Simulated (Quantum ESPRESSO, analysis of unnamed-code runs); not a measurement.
# C (Fd-3m):N_C, the line between charges +1/0 (Quantum ESPRESSO)

How strongly does a change of charge (+1/0) at N_C couple to the lattice of C (Fd-3m)? Model: a cell of 64 host atoms with 1 C taken out and 1 N put in.

Method: Quantum ESPRESSO plane-wave DFT, LDA-PW92, JTH 2.0 LDA potentials; two charge states of a defect supercell and the line between their minima, in Quantum ESPRESSO 7.5.

**1. The starting structure**

The cell holds 64 atoms: 63 C and 1 N. Cell: a = 7.060 Å, b = 7.060 Å, c = 7.060 Å, α = 90.0°, β = 90.0°, γ = 90.0°. It derives from C. Nearest the centre at fractional (0.500, 0.500, 0.500): N57 at 0.01 Å, C61 at 1.53 Å, C16 at 1.54 Å, C23 at 1.54 Å, C38 at 1.54 Å, C58 at 2.49 Å, C12 at 2.49 Å, C60 at 2.49 Å. The cell carries charge +1.

The host's cell was relaxed beforehand at this level; the supercell's shortest repeat is 7.1 Å, and it is sampled at the zone centre.

**2. Relaxation at charge +1**

Each charge is relaxed from slightly displaced atoms, without symmetry and at a held total moment; a net charge is offset by a uniform background.

pw.in reads:

```
&CONTROL
  calculation = 'relax'
  prefix = 'pwscf'
  outdir = './tmp'
  pseudo_dir = './pseudo'
  tprnfor = .true.
  disk_io = 'low'
  nstep = 90
  forc_conv_thr = 0.00047
  etot_conv_thr = 0.0001
/
&SYSTEM
  ibrav = 0
  nat = 64
  ntyp = 2
  ecutwfc = 40
  ecutrho = 240
  nbnd = 136
  occupations = 'smearing'
  smearing = 'fd'
  degauss = 0.00073499
  tot_charge = 1
  nosym = .true.
/
&ELECTRONS
  conv_thr = 6d-08
  electron_maxstep = 100
  mixing_beta = 0.5
/
&IONS
  ion_dynamics = 'bfgs'
/
ATOMIC_SPECIES
C     12.0110 C.LDA_PW-JTH.UPF
N     14.0070 N.LDA_PW-JTH.UPF
CELL_PARAMETERS angstrom
   7.0600056622    0.0000000000    0.0000000000
   0.0000000000    7.0600056622    0.0000000000
   0.0000000000    0.0000000000    7.0600056622
ATOMIC_POSITIONS crystal
C      0.0000026136    0.0006347280   -0.0005824454
C     -0.0018921908    0.2490339864    0.2478931039
C      0.2501277838    0.0028474805    0.2489542363
C      0.2486817116    0.2510407401    0.0007582579
C      0.1252239678    0.1230230865    0.1249378503
C      0.1264772719    0.3721440224    0.3740277293
C      0.3709605782    0.1222601911    0.3710869684
C      0.3745005150    0.3723071272    0.1255763402
C      0.0003330403   -0.0003971617    0.4946527811
C     -0.0011445307    0.2498969527    0.7502407413
C      0.2467490059   -0.0010150557    0.7479209951
C      0.2482815087    0.2522540321    0.4982842761
C      0.1249309029    0.1268790138    0.6237600567
C      0.1247626731    0.3752346970    0.8751355136
C      0.3723971923    0.1251617709    0.8778870163
C      0.3717128681    0.3768258824    0.6252535848
C     -0.0013628963    0.5042501734    0.0016195307
C     -0.0025480622    0.7501583205    0.2512252602
C      0.2495989052    0.5014509413    0.2498586744
C      0.2514176637    0.7530563487   -0.0014355419
C      0.1254315973    0.6240156363    0.1252704001
C      0.1224776340    0.8737691902    0.3745831534
C      0.3769095534    0.6274331893    0.3721879744
C      0.3733116677    0.8763744396    0.1207668169
C     -0.0009840712    0.4997932999    0.5026707096
C      0.0014647380    0.7493047879    0.7492169074
C      0.2494684238    0.5032369579    0.7490905993
C      0.2493547872    0.7507491263    0.4997434058
C      0.1245808412    0.6226330037    0.6249755210
C      0.1240575477    0.8774776066    0.8763875807
C      0.3749487034    0.6264200719    0.8742778981
C      0.3772353942    0.8749885279    0.6262394799
C      0.4972573112    0.0007365718   -0.0035868331
C      0.4956756502    0.2493530950    0.2480879740
C      0.7503485538    0.0047693091    0.2482328842
C      0.7486743419    0.2504364103    0.0010474778
C      0.6246251999    0.1245624713    0.1264924838
C      0.6261046187    0.3728038067    0.3748317679
C      0.8750749720    0.1227595954    0.3755520656
C      0.8731771478    0.3770652959    0.1254095165
C      0.5001897445   -0.0012557250    0.4997479963
C      0.4957554999    0.2475961617    0.7507709055
C      0.7454775524    0.0017987419    0.7462901663
C      0.7516078001    0.2482036196    0.5016550789
C      0.6252782247    0.1217347726    0.6276539966
C      0.6280631147    0.3748601880    0.8744180254
C      0.8746603396    0.1229281483    0.8773341060
C      0.8738465478    0.3748912386    0.6233145274
C      0.4986698174    0.4972852887    0.0026708250
C      0.4996726187    0.7520522398    0.2500283100
C      0.7485246396    0.4993059101    0.2488097084
C      0.7500169103    0.7492026915   -0.0006372269
C      0.6220710193    0.6232857395    0.1285142838
C      0.6235738682    0.8727604258    0.3757166984
C      0.8779899527    0.6219107157    0.3745569653
C      0.8736571132    0.8712584602    0.1265614578
N      0.4999501900    0.5001517885    0.4984016058
C      0.5009662545    0.7488541850    0.7496963815
C      0.7476453401    0.4974162143    0.7528375300
C      0.7489225829    0.7506197170    0.4999282073
C      0.6240627234    0.6239207637    0.6263387013
C      0.6243586387    0.8746782361    0.8750472129
C      0.8774996616    0.6264458437    0.8758128894
C      0.8738026113    0.8720638082    0.6270174133
K_POINTS gamma
```

Run with:

```bash
OMP_NUM_THREADS=1 mpirun -n 4 pw.x -in pw.in > pw.out
```

The program printed:

```text
[shortened: banners, details of potentials and solvers, and blank lines are left out]
     file C.LDA_PW-JTH.UPF: wavefunction(s)  0S 2P 0P renormalized
     file N.LDA_PW-JTH.UPF: wavefunction(s)  0S 0P renormalized
     gamma-point specific algorithms are used
     bravais-lattice index     =            0
     lattice parameter (alat)  =      13.3415  a.u.
     unit-cell volume          =    2374.7164 (a.u.)^3
     number of atoms/cell      =           64
     number of atomic types    =            2
     number of electrons       =       256.00
     number of Kohn-Sham states=          136
     kinetic-energy cutoff     =      40.0000  Ry
     charge density cutoff     =     240.0000  Ry
     scf convergence threshold =      6.0E-08
     mixing beta               =       0.5000
     number of iterations used =            8  plain     mixing
     energy convergence thresh.=      1.0E-04
     force convergence thresh. =      4.7E-04
     Exchange-correlation= SLA PW NOGX NOGC
                           (   1   4   0   0   0   0   0)
     nstep                     =           90
     crystal axes: (cart. coord. in units of alat)
               a(1) = (   1.000000   0.000000   0.000000 )
               a(2) = (   0.000000   1.000000   0.000000 )
               a(3) = (   0.000000   0.000000   1.000000 )
     PseudoPot. # 1 for C  read from file:
     C.LDA_PW-JTH.UPF
     Pseudo is Projector augmented-wave + core cor, Zval =  4.0
     Shape of augmentation charge: SINC**2
     PseudoPot. # 2 for N  read from file:
     N.LDA_PW-JTH.UPF
     Pseudo is Projector augmented-wave + core cor, Zval =  5.0
     Shape of augmentation charge: SINC**2
     atomic species   valence    mass     pseudopotential
     C                 4.00    12.01100     C ( 1.00)
     N                 5.00    14.00700     N ( 1.00)
     No symmetry found
     site n.     atom                  positions (alat units)
         1        C      tau(   1) = (   0.0000026   0.0006347  -0.0005824  )
         2        C      tau(   2) = (  -0.0018922   0.2490340   0.2478931  )
[...]
number of k points=     1  Fermi-Dirac smearing, width (Ry)=  0.0007
                       cart. coord. in units 2pi/alat
        k(    1) = (   0.0000000   0.0000000   0.0000000), wk =   2.0000000
     Dense  grid:    74623 G-vectors     FFT dimensions: (  72,  72,  72)
     Smooth grid:    40495 G-vectors     FFT dimensions: (  54,  54,  54)
     Check: negative core charge=   -0.000059
     starting charge     256.9978, renormalised to     256.0000
     Checking if some PAW data can be deallocated...
     Self-consistent Calculation
     iteration #  1     ecut=    40.00 Ry     beta= 0.50
     total energy              =   -1150.48999264 Ry
     estimated scf accuracy    <       4.59262692 Ry
     iteration #  2     ecut=    40.00 Ry     beta= 0.50
[...]
total energy              =   -1150.74784401 Ry
     estimated scf accuracy    <       0.00000008 Ry
     iteration # 10     ecut=    40.00 Ry     beta= 0.50
[...]
k = 0.0000 0.0000 0.0000 (  5066 PWs)   bands (ev):
    -8.6818  -7.1718  -5.7876  -5.7518  -5.7181  -5.6696  -5.6286  -4.5574
    -3.6521  -3.6234  -3.5891  -3.5012  -3.4752  -3.4510  -3.4384  -3.4206
[...]
the Fermi energy is    15.0739 ev
!    total energy              =   -1150.74784401 Ry
[...]
estimated scf accuracy    <       0.00000002 Ry
[...]
convergence has been achieved in  10 iterations
     Forces acting on atoms (cartesian axes, Ry/au):
     atom    1 type  1   force =    -0.00964623   -0.03363142    0.02031110
     atom    2 type  1   force =     0.02027383    0.00840453    0.02194101
[...]
Total force =     0.388600     Total SCF correction =     0.000272
[...]
number of scf cycles    =   1
     number of bfgs steps    =   0
     energy             new  =   -1150.7478440069 Ry
     new trust radius        =       0.1157408311 bohr
[...]
ATOMIC_POSITIONS (crystal)
C               -0.0007204120       -0.0018860889        0.0009399575
C               -0.0003725815        0.2496639416        0.2495376750
[...]
Self-consistent Calculation
[...]
k = 0.0000 0.0000 0.0000 (  5066 PWs)   bands (ev):
[...]
the Fermi energy is    15.1454 ev
!    total energy              =   -1150.80589195 Ry
[...]
convergence has been achieved in   7 iterations
     Forces acting on atoms (cartesian axes, Ry/au):
[...]
Total force =     0.037370     Total SCF correction =     0.000097
[...]
number of scf cycles    =   3
     number of bfgs steps    =   2
     energy             old  =   -1150.7946419773 Ry
     energy             new  =   -1150.8058919512 Ry
     CASE: energy            _new < energy            _old
     new trust radius        =       0.0108077750 bohr
[...]
ATOMIC_POSITIONS (crystal)
[...]
Self-consistent Calculation
[...]
k = 0.0000 0.0000 0.0000 (  5066 PWs)   bands (ev):
[...]
the Fermi energy is    15.1510 ev
!    total energy              =   -1150.80713747 Ry
[...]
convergence has been achieved in   6 iterations
     Forces acting on atoms (cartesian axes, Ry/au):
[...]
Total force =     0.011054     Total SCF correction =     0.000102
[...]
number of scf cycles    =   5
     number of bfgs steps    =   4
     energy             old  =   -1150.8067322789 Ry
     energy             new  =   -1150.8071374702 Ry
     CASE: energy            _new < energy            _old
     new trust radius        =       0.0059343647 bohr
[...]
ATOMIC_POSITIONS (crystal)
[...]
Self-consistent Calculation
[...]
k = 0.0000 0.0000 0.0000 (  5066 PWs)   bands (ev):
[...]
the Fermi energy is    15.1499 ev
!    total energy              =   -1150.80727805 Ry
[...]
convergence has been achieved in   6 iterations
     Forces acting on atoms (cartesian axes, Ry/au):
[...]
Total force =     0.002405     Total SCF correction =     0.000018
[...]
number of scf cycles    =   7
     number of bfgs steps    =   6
     energy             old  =   -1150.8072595900 Ry
     energy             new  =   -1150.8072780508 Ry
     CASE: energy            _new < energy            _old
     new trust radius        =       0.0012082986 bohr
[...]
ATOMIC_POSITIONS (crystal)
[...]
Self-consistent Calculation
[...]
End of self-consistent calculation
          k = 0.0000 0.0000 0.0000 (  5066 PWs)   bands (ev):
    -8.6959  -7.1573  -5.7485  -5.7484  -5.7481  -5.6303  -5.6301  -4.5551
    -3.6171  -3.6171  -3.6168  -3.4670  -3.4669  -3.4667  -3.4038  -3.4036
[...]
the Fermi energy is    15.1497 ev
!    total energy              =   -1150.80728282 Ry
     total all-electron energy =     -1150.807283 Ry
[...]
smearing contrib. (-TS)   =       0.00000000 Ry
     internal energy E=F+TS    =   -1150.80728282 Ry
     The total energy is F=E-TS. E is the sum of the following terms:
     one-electron contribution =     278.40376830 Ry
     hartree contribution      =      62.90768819 Ry
     xc contribution           =    -290.77759751 Ry
     ewald contribution        =    -833.61522126 Ry
     one-center paw contrib.   =    -367.72592054 Ry
     convergence has been achieved in   6 iterations
     Forces acting on atoms (cartesian axes, Ry/au):
     atom    1 type  1   force =    -0.00004664   -0.00012782   -0.00003118
     atom    2 type  1   force =     0.00002514    0.00003266   -0.00003554
[...]
Total force =     0.000876     Total SCF correction =     0.000018
     Energy error            =      4.8E-06 Ry
     Gradient error          =      2.1E-04 Ry/Bohr
     bfgs converged in   8 scf cycles and   7 bfgs steps
     (criteria: energy <  1.0E-04 Ry, force <  4.7E-04 Ry/Bohr)
     End of BFGS Geometry Optimization
     Final energy             =   -1150.8072828209 Ry
Begin final coordinates
ATOMIC_POSITIONS (crystal)
C               -0.0007031581       -0.0001716298       -0.0001370382
C               -0.0007632339        0.2497170902        0.2497772274
[...]
End final coordinates
   JOB DONE.
```

It took 41 s on 4 MPI ranks of Arm Neoverse V2, shared host; peak memory 0.39 GiB; 2.8 min of CPU time.

Relaxation path:

| step | energy less that of the first step (eV) |
| --- | --- |
| 0 | 0.0000 |
| 1 | -0.6367 |
| 2 | -0.7898 |
| 3 | -0.8012 |
| 4 | -0.8067 |
| 5 | -0.8084 |
| 6 | -0.8086 |
| 7 | -0.8087 |

The atoms that moved most (Å):

| atom | dx | dy | dz | length |
| --- | --- | --- | --- | --- |
| C43 | 0.027 | -0.014 | 0.026 | 0.040 |
| C7 | 0.023 | 0.016 | 0.026 | 0.039 |
| C42 | 0.032 | 0.018 | -0.008 | 0.038 |
| C9 | -0.007 | 0.002 | 0.037 | 0.038 |
| C35 | -0.007 | -0.035 | 0.011 | 0.037 |
| C17 | 0.005 | -0.032 | -0.013 | 0.034 |
| C53 | 0.016 | 0.011 | -0.028 | 0.034 |
| C24 | 0.004 | -0.012 | 0.030 | 0.033 |

Levels next to the filling edge at the end (bands from 1, the run's own zero):

| spin | band | energy (eV) | filled by count |
| --- | --- | --- | --- |
| both | 124 | 10.910 | yes |
| both | 125 | 10.910 | yes |
| both | 126 | 13.643 | yes |
| both | 127 | 13.643 | yes |
| both | 128 | 13.643 | yes |
| both | 129 | 17.207 | no |
| both | 130 | 17.898 | no |
| both | 131 | 17.898 | no |
| both | 132 | 17.898 | no |
| both | 133 | 18.183 | no |

First to last step the energy falls by 0.809 eV; the largest move, 0.040 Å, is that of C43.

**3. Relaxation at charge 0**

The state with one electron more starts from the ideal cell with other random displacements.

pw.in reads:

```
&CONTROL
  calculation = 'relax'
  prefix = 'pwscf'
  outdir = './tmp'
  pseudo_dir = './pseudo'
  tprnfor = .true.
  disk_io = 'low'
  nstep = 90
  forc_conv_thr = 0.00047
  etot_conv_thr = 0.0001
/
&SYSTEM
  ibrav = 0
  nat = 64
  ntyp = 2
  ecutwfc = 40
  ecutrho = 240
  nbnd = 137
  occupations = 'smearing'
  smearing = 'fd'
  degauss = 0.00073499
  nspin = 2
  starting_magnetization(1) = 0.125
  starting_magnetization(2) = 0.1
  tot_magnetization = 1
  nosym = .true.
/
&ELECTRONS
  conv_thr = 6d-08
  electron_maxstep = 100
  mixing_beta = 0.3
/
&IONS
  ion_dynamics = 'bfgs'
/
ATOMIC_SPECIES
C     12.0110 C.LDA_PW-JTH.UPF
N     14.0070 N.LDA_PW-JTH.UPF
CELL_PARAMETERS angstrom
   7.0600056622    0.0000000000    0.0000000000
   0.0000000000    7.0600056622    0.0000000000
   0.0000000000    0.0000000000    7.0600056622
ATOMIC_POSITIONS crystal
C      0.0020533563   -0.0002989553    0.0011513104
C      0.0016602884    0.2517659712    0.2519576120
[... 13 atom lines left out ...]
C      0.3748098699    0.3749701918    0.6219195553
[... 6 atom lines left out ...]
C      0.3751019813    0.6248864127    0.3750815869
[... 4 atom lines left out ...]
C      0.2531028448    0.7490150495    0.5016396329
[... 9 atom lines left out ...]
C      0.6237689980    0.3736508542    0.3784051779
[... 18 atom lines left out ...]
N      0.5010698027    0.5039749453    0.5012577305
[... 3 atom lines left out ...]
C      0.6242110165    0.6235579226    0.6263530600
[... 2 atom lines left out ...]
C      0.8725534315    0.8752472135    0.6225547183
K_POINTS gamma
```

The program printed:

```text
[shortened: banners, details of potentials and solvers, and blank lines are left out]
[banner, memory and clock lines left out]
     file C.LDA_PW-JTH.UPF: wavefunction(s)  0S 2P 0P renormalized
     file N.LDA_PW-JTH.UPF: wavefunction(s)  0S 0P renormalized
     gamma-point specific algorithms are used
     bravais-lattice index     =            0
     lattice parameter (alat)  =      13.3415  a.u.
     unit-cell volume          =    2374.7164 (a.u.)^3
     number of atoms/cell      =           64
     number of atomic types    =            2
     number of electrons       =       257.00 (up: 129.00, down: 128.00)
     number of Kohn-Sham states=          137
     kinetic-energy cutoff     =      40.0000  Ry
     charge density cutoff     =     240.0000  Ry
     scf convergence threshold =      6.0E-08
     mixing beta               =       0.3000
     number of iterations used =            8  plain     mixing
     energy convergence thresh.=      1.0E-04
     force convergence thresh. =      4.7E-04
     Exchange-correlation= SLA PW NOGX NOGC
                           (   1   4   0   0   0   0   0)
     nstep                     =           90
     crystal axes: (cart. coord. in units of alat)
               a(1) = (   1.000000   0.000000   0.000000 )
               a(2) = (   0.000000   1.000000   0.000000 )
               a(3) = (   0.000000   0.000000   1.000000 )
     PseudoPot. # 1 for C  read from file:
     C.LDA_PW-JTH.UPF
     Pseudo is Projector augmented-wave + core cor, Zval =  4.0
     Shape of augmentation charge: SINC**2
     PseudoPot. # 2 for N  read from file:
     N.LDA_PW-JTH.UPF
[...]
number of bfgs steps    =   6
     energy             old  =   -1149.5483974900 Ry
     energy             new  =   -1149.5484301271 Ry
     CASE: energy            _new < energy            _old
     new trust radius        =       0.0017087308 bohr
[...]
ATOMIC_POSITIONS (crystal)
C                0.0000353714       -0.0002679753       -0.0001067094
[...]
Self-consistent Calculation
     iteration #  1     ecut=    40.00 Ry     beta= 0.30
     total energy              =   -1149.54843877 Ry
     estimated scf accuracy    <       0.00000374 Ry
     total magnetization       =     1.00 Bohr mag/cell
[...]
iteration #  6     ecut=    40.00 Ry     beta= 0.30
[...]
k = 0.0000 0.0000 0.0000 (  5066 PWs)   bands (ev):
    -8.3392  -6.7597  -5.7849  -5.7834  -5.7825  -5.6859  -5.6856  -4.4578
[...]
k = 0.0000 0.0000 0.0000 (  5066 PWs)   bands (ev):
    -8.2852  -6.6776  -5.7539  -5.7537  -5.7533  -5.6706  -5.6703  -4.4161
[...]
the spin up/dw Fermi energies are    17.4733   15.1559 ev
!    total energy              =   -1149.54843885 Ry
[...]
estimated scf accuracy    <          5.5E-10 Ry
[...]
total magnetization       =     1.00 Bohr mag/cell
     absolute magnetization    =     1.05 Bohr mag/cell
     convergence has been achieved in   6 iterations
     Forces acting on atoms (cartesian axes, Ry/au):
     atom    1 type  1   force =     0.00000583    0.00007091    0.00000362
[...]
Total force =     0.001514     Total SCF correction =     0.000023
[...]
bfgs converged in   8 scf cycles and   7 bfgs steps
[...]
End of BFGS Geometry Optimization
     Final energy             =   -1149.5484388508 Ry
[...]
ATOMIC_POSITIONS (crystal)
C                0.0000353714       -0.0002679753       -0.0001067094
```

Elapsed: 91 s, on 4 MPI ranks; peak memory 0.45 GiB.

(Part 1 of 2 ends here.)

[Logs are printed without paths, hosts, clocks, repeated set-up lines and the standing remarks that a program may print on its own settings, such as how far it seeks lower states.]

[Hosts, paths, dates, database ids (printed as entryN), source tags and the programs' standing remarks are cut or masked in the printed files.]
